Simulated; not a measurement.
```cif
data_hgicl
_symmetry_space_group_name_H-M 'P 1'
_symmetry_Int_Tables_number 1
_cell_length_a 4.0624
_cell_length_b 4.0624
_cell_length_c 26.8315
_cell_angle_alpha 90.000
_cell_angle_beta 90.000
_cell_angle_gamma 120.000
_cell_volume 383.48
loop_
_atom_site_label
_atom_site_type_symbol
_atom_site_fract_x
_atom_site_fract_y
_atom_site_fract_z
_atom_site_occupancy
I1 I 0.66667 0.33333 0.33543 1
Hg2 Hg 0.00000 0.00000 0.40175 1
Cl3 Cl 0.33333 0.66667 0.45240 1
I4 I 0.00000 0.00000 0.66457 1
Hg5 Hg 0.33333 0.66667 0.59826 1
Cl6 Cl 0.66667 0.33333 0.54759 1
_calc_subject '1T-HgClI bilayer (like faces together) in a perpendicular field'
_calc_method 'plane-wave DFT, PBEsol-D3(BJ), built-in PAW (and 10 further levels or steps)'
_calc_program 'unnamed code'
_calc_settings_of_one_run 'cutoff 420 eV, 18×18×1 k-mesh, smearing width 0.05 eV, 2 layers, stack 1T-HgClI bilayer (like faces together), PAW set soft 2'
_calc_cost '19 runs, 11 min in all on 4 threads of Arm Neoverse V2, shared host (the runs of this entry)'
_calc_notes 'The program’s warnings: xc potential rough in thin density. Across the functionals the thickness runs from 9.36 to 9.75 Å; those runs use a coarser k-mesh, so they are to be compared with each other. Semilocal functionals give gaps that are too small, and excitons are not included. Spin-orbit coupling is left out, which matters for the bands of elements this heavy.'
_calc_gap_without_field '1.36 eV'
_calc_ionisation_energy_upper_face '5.83 eV'
_calc_electron_affinity_upper_face '4.47 eV'
_calc_equivalent_conductor_thickness_atoms_held '9.70 Å'
_calc_equivalent_conductor_thickness_atoms_relaxed '10.3 Å'
_calc_equivalent_conductor_thickness_lda '9.75 Å'
_calc_equivalent_conductor_thickness_pbe '9.66 Å'
_calc_equivalent_conductor_thickness_r2scan '9.47 Å'
_calc_equivalent_conductor_thickness_hse06 '9.36 Å'
```

[Logs are printed without paths, hosts, clocks, repeated set-up lines and the standing remarks that a program may print on its own settings, such as how far it seeks lower states.]

[Hosts, paths, dates, database ids (printed as entryN), source tags and the programs' standing remarks are cut or masked in the printed files.]

[Maps of the electrostatic potential energy from the program leave out the sawtooth potential of an applied field or a dipole correction, so their vacuum need not be flat; planar profiles and work functions include it.]
